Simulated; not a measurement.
# Scatterers in a linear C chain, part 4 of 6

Wanted: T(E), conductance and thermopower of the chain with each of a few defects.

DFT PBE, plane waves, PAW; relaxation of a chain's period (the session's first sound run).

So far, conductance of the junction (G₀): step 5 (the open system, 17 atoms, spin none, defect C set into the …) 2.00. Also channels at the energy nearest the Fermi level, one spin: step 3 (the wire at its relaxed period) 2.

## Step 7: Relaxing the junction, 18 atoms, spin collinear, defect NO placed at the side, top site

This step: DFT PBE, plane waves, PAW; relaxation of a junction in a chain, ends held.

System of this step: linear C chain, NO placed at the side, top site. The cell holds 18 atoms: 16 C, 1 N and 1 O. Cell: a = 7.500 Å, b = 7.500 Å, c = 20.520 Å, α = 90.0°, β = 90.0°, γ = 90.0°. Regions: held atoms, 7 atoms (7 C); free atoms, 11 atoms (9 C, 1 N and 1 O). Vacuum lies along a and b. The structure's axis is c.

11 atoms at the defect are free to relax, while 7 stay where the perfect chain has them, so that the ends still repeat as a lead.

input.yaml reads:

```yaml
crystal:
  lattice:
    - [7.5, 0.0, 0.0]
    - [0.0, 7.5, 0.0]
    - [0.0, 0.0, 20.5202488107]
  atoms:
    - { symbol: C, position: [0.5, 0.5, 0.0] }
    - { symbol: C, position: [0.5, 0.5, 0.0625] }
    - { symbol: C, position: [0.5, 0.5, 0.125] }
    - { symbol: C, position: [0.5, 0.5, 0.1875] }
    - { symbol: C, position: [0.5, 0.5, 0.25] }
    - { symbol: C, position: [0.5, 0.5, 0.3125] }
    - { symbol: C, position: [0.5, 0.5, 0.375] }
    - { symbol: C, position: [0.5, 0.5, 0.4375] }
    - { symbol: C, position: [0.5, 0.5, 0.5] }
    - { symbol: C, position: [0.5, 0.5, 0.5625] }
    - { symbol: C, position: [0.5, 0.5, 0.625] }
    - { symbol: C, position: [0.5, 0.5, 0.6875] }
    - { symbol: C, position: [0.5, 0.5, 0.75] }
    - { symbol: C, position: [0.5, 0.5, 0.8125] }
    - { symbol: C, position: [0.5, 0.5, 0.875] }
    - { symbol: C, position: [0.5, 0.5, 0.9375] }
    - { symbol: "N", position: [0.5, 0.69012, 0.5], spin: 0.3 }
    - { symbol: O, position: [0.5, 0.84612, 0.524366176], spin: 0.3 }
magnetization:
  spin_polarized: true
kpoints:
  mp_grid: { grid: [1, 1, 3] }
scf:
  occupations: { method: fermi_dirac, width: 0.05 }
hamiltonian:
  xc: pbe
relax:
  constraints: [{ sites: [0, 1, 2, 3, 13, 14, 15] }]
  f_tol: 0.03
  max_steps: 40
```

The run is started by

```console
> dft run input.yaml --threads 4 --pin off --max-ram 8192MiB --backend cpu --events-out ev --progress --plain --runs-dir out
```

Numbers of over 12 decimals in the logs are rounded to 6 here.

Log:

```text
[...]
Crystal: 18 atoms, lattice volume = 1154.264 Å³
Basis set: ecut = 420 eV, 22613 PW (Γ), exchange–correlation on 108×108×288 points (8 copies of the dense FFT grid, shifted against one another)
Bands: 56, of which v1, the nominal top of the filled ones, is band 38 counted from 1 (37 counted from 0)
Symmetry: 2 space group operations
[...]
k-points: 2 of 3 (time reversal used)
[...]
Starting moments: Σ|m| = 0.6 μB on 2 of 18 sites
[...]
SCF iter   1: F=—  HF=-4957.752745 eV  |F-HF|=—  |Δ(HF+E_count)|=         —  Δρ=2.79e-2 (↑2.79e-2 ↓2.69e-2)  dr2=4.49e1  dr2_m=9.27e-2  M=0.092 μB ∫|m|=0.202 μB  β_m=0.30  ethr=3.10e-3  ⟨swp⟩=5.5  Hψ=1067  notcnv=0  defer=21
[...]
spin=Collinear: Resta preconditioning applied to the charge; magnetization (m = ρ↑ − ρ↓) channel mixes plain (no charge-response kernel on spin).
SCF iter   2: F=—  HF=-4954.585506 eV  |F-HF|=—  |Δ(HF+E_count)|=    3.17e0  Δρ=2.90e-2 (↑2.57e-2 ↓2.90e-2)  dr2=9.58e1  dr2_m=6.47e-2  M=0.055 μB ∫|m|=0.115 μB  β_m=0.30  ethr=3.10e-3  ⟨swp⟩=4.5  Hψ=491  notcnv=0  defer=38
[...]
SCF iter  28: F=-4944.071858 eV  HF=-4944.071858 eV  |F-HF|=8.57e-8  |Δ(HF+E_count)|=   8.05e-8  Δρ=1.99e-6 (↑1.81e-6 ↓1.99e-6)  dr2=1.09e-7  dr2_m=2.17e-8  M=0.349 μB ∫|m|=0.673 μB  ethr=3.14e-11  ⟨swp⟩=3.0  Hψ=403  notcnv=0
SCF 1 converged in 28 iterations: F = -4944.071858 eV  dr2 = 1.09e-7
[...]
relax step   1: F+E_penalty+E_count = -4944.07185815 eV  Δ(F+E_penalty+E_count) = +0.000e0 eV  max|allowed force component| = 7.855e0 eV/Å  Δτ_max = 0.0000 Å  (28 SCF iters, dr2 threshold 2.25e-5 eV, accepted)
[...]
Starting moments: Σ|m| = 0.6 μB on 2 of 18 sites; this step starts from the density that it was given
[...]
SCF iter  20: F=-4944.997134 eV  HF=-4944.997134 eV  |F-HF|=2.07e-7  |Δ(HF+E_count)|=   1.62e-7  Δρ=3.85e-6 (↑2.68e-6 ↓3.85e-6)  dr2=3.03e-7  dr2_m=8.42e-8  M=0.314 μB ∫|m|=0.542 μB  ethr=8.45e-10  ⟨swp⟩=1.0  Hψ=628  notcnv=0
SCF 2 converged in 20 iterations: F = -4944.997134 eV  dr2 = 3.03e-7
[...]
relax step   2: F+E_penalty+E_count = -4944.99713406 eV  Δ(F+E_penalty+E_count) = -9.253e-1 eV  max|allowed force component| = 4.218e0 eV/Å  Δτ_max = 0.1672 Å  (20 SCF iters, dr2 threshold 1.00e-4 eV, accepted)
[...]
SCF iter  27: F=-4945.932369 eV  HF=-4945.932370 eV  |F-HF|=9.17e-7  |Δ(HF+E_count)|=   1.05e-7  Δρ=3.84e-6 (↑3.84e-6 ↓3.27e-6)  dr2=1.05e-6  dr2_m=7.22e-8  M=0.197 μB ∫|m|=0.323 μB  ethr=5.41e-10  ⟨swp⟩=1.0  Hψ=581  notcnv=0
SCF 3 converged in 27 iterations: F = -4945.932369 eV  dr2 = 1.05e-6
[...]
relax step   3: F+E_penalty+E_count = -4945.93236873 eV  Δ(F+E_penalty+E_count) = -9.352e-1 eV  max|allowed force component| = 2.681e0 eV/Å  Δτ_max = 0.1945 Å  (27 SCF iters, dr2 threshold 1.00e-4 eV, accepted)
[... from here on, the SCF cycles and remarks between the steps are left out ...]
relax step   4: F+E_penalty+E_count = -4946.69356775 eV  Δ(F+E_penalty+E_count) = -7.612e-1 eV  max|allowed force component| = 3.906e0 eV/Å  Δτ_max = 0.1949 Å  (25 SCF iters, dr2 threshold 1.00e-4 eV, accepted)
relax step   5: F+E_penalty+E_count = -4947.04812194 eV  Δ(F+E_penalty+E_count) = -3.546e-1 eV  max|allowed force component| = 2.786e0 eV/Å  Δτ_max = 0.1910 Å  (10 SCF iters, dr2 threshold 1.00e-4 eV, accepted)
relax step   6: F+E_penalty+E_count = -4947.21313820 eV  Δ(F+E_penalty+E_count) = -1.650e-1 eV  max|allowed force component| = 1.253e0 eV/Å  Δτ_max = 0.2000 Å  (9 SCF iters, dr2 threshold 1.00e-4 eV, accepted)
relax step   7: F+E_penalty+E_count = -4947.26531395 eV  Δ(F+E_penalty+E_count) = -5.218e-2 eV  max|allowed force component| = 6.157e-1 eV/Å  Δτ_max = 0.0582 Å  (8 SCF iters, dr2 threshold 1.00e-4 eV, accepted)
relax step   8: F+E_penalty+E_count = -4947.28788467 eV  Δ(F+E_penalty+E_count) = -2.257e-2 eV  max|allowed force component| = 5.247e-1 eV/Å  Δτ_max = 0.0422 Å  (8 SCF iters, dr2 threshold 7.67e-5 eV, accepted)
relax step   9: F+E_penalty+E_count = -4947.29765116 eV  Δ(F+E_penalty+E_count) = -9.766e-3 eV  max|allowed force component| = 3.314e-1 eV/Å  Δτ_max = 0.0568 Å  (7 SCF iters, dr2 threshold 6.64e-5 eV, accepted)
relax step  10: F+E_penalty+E_count = -4947.29986691 eV  Δ(F+E_penalty+E_count) = -2.216e-3 eV  max|allowed force component| = 4.516e-2 eV/Å  Δτ_max = 0.0193 Å  (6 SCF iters, dr2 threshold 4.38e-5 eV, accepted)
SCF iter   1: F=—  HF=-4947.301620 eV  |F-HF|=—  |Δ(HF+E_count)|=         —  Δρ=3.20e-4 (↑3.20e-4 ↓3.12e-4)  dr2=8.79e-3  dr2_m=1.80e-5  M=0.942 μB ∫|m|=1.784 μB  β_m=0.30  ethr=3.08e-5  ⟨swp⟩=2.5  Hψ=480  notcnv=0  defer=35
[...]
SCF iter  10: F=-4947.300296 eV  HF=-4947.300296 eV  |F-HF|=1.27e-10  |Δ(HF+E_count)|=   3.36e-9  Δρ=2.19e-7 (↑1.98e-7 ↓2.19e-7)  dr2=1.02e-9  dr2_m=2.89e-10  M=0.950 μB ∫|m|=1.789 μB  ethr=2.77e-12  ⟨swp⟩=1.0  Hψ=578  notcnv=0
SCF 11 converged in 10 iterations: F = -4947.300296 eV  dr2 = 1.02e-9
relax step  11: F+E_penalty+E_count = -4947.30029611 eV  Δ(F+E_penalty+E_count) = -4.292e-4 eV  max|allowed force component| = 2.674e-2 eV/Å  Δτ_max = 0.0064 Å  (10 SCF iters, accepted)
SCF converged after 10 iterations
Magnetization: 0.9503 μB (37.9752 up, 37.0248 down)
Absolute magnetization: 1.7898 μB (∫|ρ↑−ρ↓|, with the PAW one-centre terms)
[...]
Per-site moments (μB) at R_I (Å): [(-0.026098, 0.529038), (0.057354, 0.529038), (-0.025444, 0.529038), (0.058332, 0.529038), (-0.023422, 0.525630), (0.054306, 0.525630), (-0.019106, 0.520772), (0.049246, 0.520772), (-0.014275, 0.559198), (0.049226, 0.522500), (-0.018766, 0.522500), (0.054143, 0.525665), (-0.023223, 0.525665), (0.058169, 0.529038), (-0.025329, 0.529038), (0.057310, 0.529038), (0.016960, 0.485894), (0.00840046, 0.485894)]
Free energy (F): -4947.300296 eV
[...]
Internal energy: -4947.262153 eV  (E = F + TS)
E sigma→0 (E₀):  -4947.281225 eV
Entropy (-TS):   -0.038143 eV (-2.119 meV/atom)
Fermi energy:    -3.667323 eV
[...]
--- Forces (eV/Å), atoms counted from 1 ---
  atom   1  C      0.00000000     0.00125428    -0.01700014
  atom   2  C      0.00000000    -0.00874224    -0.34936913
  atom   3  C      0.00000000    -0.02174987     0.80202361
  atom   4  C      0.00000000     0.03530678     0.03775155
  atom   5  C      0.00000000    -0.00228335    -0.00007332
  atom   6  C      0.00000000     0.00409480     0.00189387
  atom   7  C      0.00000000     0.00538777    -0.01409450
  atom   8  C      0.00000000    -0.00582206    -0.00457282
  atom   9  C      0.00000000    -0.01271359    -0.00846451
  atom  10  C      0.00000000    -0.02674047     0.01270527
  atom  11  C      0.00000000     0.00394190    -0.00131858
  atom  12  C      0.00000000    -0.00065237     0.01053118
  atom  13  C      0.00000000    -0.00051105     0.00642770
  atom  14  C      0.00000000     0.01307300    -0.02759536
  atom  15  C      0.00000000    -0.01325249    -0.83006701
  atom  16  C      0.00000000    -0.00411828     0.38083324
  atom  17  N      0.00000000     0.01161164    -0.00170057
  atom  18  O      0.00000000     0.02190704     0.00210283
  max |Σ_I F_I| component: 1.33e-5 eV/Å
--- Relaxed structure (11 steps of the walk, 11 accepted, 0 SCFs on fresh bases) ---
  F+E_penalty+E_count = -4947.30029611 eV   max|allowed force component| = 2.674e-2 eV/Å
  atoms:
    - { symbol: C, position: [0.5, 0.5, 0.0] }
    - { symbol: C, position: [0.5, 0.5, 0.0625] }
    - { symbol: C, position: [0.5, 0.5, 0.125] }
    - { symbol: C, position: [0.5, 0.5, 0.1875] }
    - { symbol: C, position: [0.5, 0.504086, 0.250942] }
    - { symbol: C, position: [0.5, 0.511081, 0.312987] }
    - { symbol: C, position: [0.5, 0.525677, 0.376784] }
    - { symbol: C, position: [0.5, 0.539198, 0.438108] }
    - { symbol: C, position: [0.5, 0.596315, 0.501075] }
    - { symbol: C, position: [0.5, 0.522663, 0.561405] }
    - { symbol: C, position: [0.5, 0.518098, 0.623110] }
    - { symbol: C, position: [0.5, 0.506613, 0.686963] }
    - { symbol: C, position: [0.5, 0.502239, 0.749044] }
    - { symbol: C, position: [0.5, 0.5, 0.812500] }
    - { symbol: C, position: [0.5, 0.5, 0.875] }
    - { symbol: C, position: [0.5, 0.5, 0.937500] }
    - { symbol: N, position: [0.5, 0.815657, 0.502962] }
    - { symbol: O, position: [0.5, 0.882844, 0.554847] }
```

It took 2.8 min on 4 threads of Arm Neoverse V1, shared host; peak memory 1.6 GiB; 8.9 min of CPU time.

Relaxation path:

```
step  energy less that of the first step (eV)  largest force component (eV/Å)
   1                                   0.0000                          7.8550
   2                                  -0.9253                          4.2176
   3                                  -1.8605                          2.6813
   4                                  -2.6217                          3.9055
   5                                  -2.9763                          2.7863
   6                                  -3.1413                          1.2535
   7                                  -3.1935                          0.6157
   8                                  -3.2160                          0.5247
   9                                  -3.2258                          0.3314
  10                                  -3.2280                          0.0452
  11                                  -3.2284                          0.0267
```

Forces are held to the 2 operations that the run works with; a distortion that breaks them can't arise in this run.

The atoms that moved most (Å):

```
atom     dx     dy      dz  length
 N17  0.000  0.942   0.061   0.943
  C9  0.000  0.722   0.022   0.723
 O18  0.000  0.275   0.625   0.683
  C8  0.000  0.294   0.012   0.294
  C7  0.000  0.193   0.037   0.196
 C10  0.000  0.170  -0.022   0.171
 C11  0.000  0.136  -0.039   0.141
  C6  0.000  0.083   0.010   0.084
```

Final coordinates:

```
C N O
1.0
     7.50000    0.00000    0.00000
     0.00000    7.50000    0.00000
     0.00000    0.00000   20.52025
C N O
16 1 1
Direct
  0.50000 0.50000 0.00000
  0.50000 0.50000 0.06250
  0.50000 0.50000 0.12500
  0.50000 0.50000 0.18750
  0.50000 0.50409 0.25094
  0.50000 0.51108 0.31299
  0.50000 0.52568 0.37678
  0.50000 0.53920 0.43811
  0.50000 0.59632 0.50107
  0.50000 0.52266 0.56140
  0.50000 0.51810 0.62311
  0.50000 0.50661 0.68696
  0.50000 0.50224 0.74904
  0.50000 0.50000 0.81250
  0.50000 0.50000 0.87500
  0.50000 0.50000 0.93750
  0.50000 0.81566 0.50296
  0.50000 0.88284 0.55485
```

Numbers from this step:

* energy at zero smearing: -4947.2812 eV
* total moment: 0.9503 μB
* absolute moment: 1.790 μB

The largest force component on a free atom ends at 0.027 eV/Å, under the limit of 0.03. N ends nearest to O at 1.18 Å and C at 1.65 Å. 1 atom of the wire itself, hydrogen apart, moved by over 0.45 Å, up to 0.72 Å.

(Part 4 of 6 ends here.)

[Logs are printed without paths, hosts, clocks, repeated set-up lines and the standing remarks that a program may print on its own settings, such as how far it seeks lower states.]

[Hosts, paths, dates, database ids (printed as entryN), source tags and the programs' standing remarks are cut or masked in the printed files.]
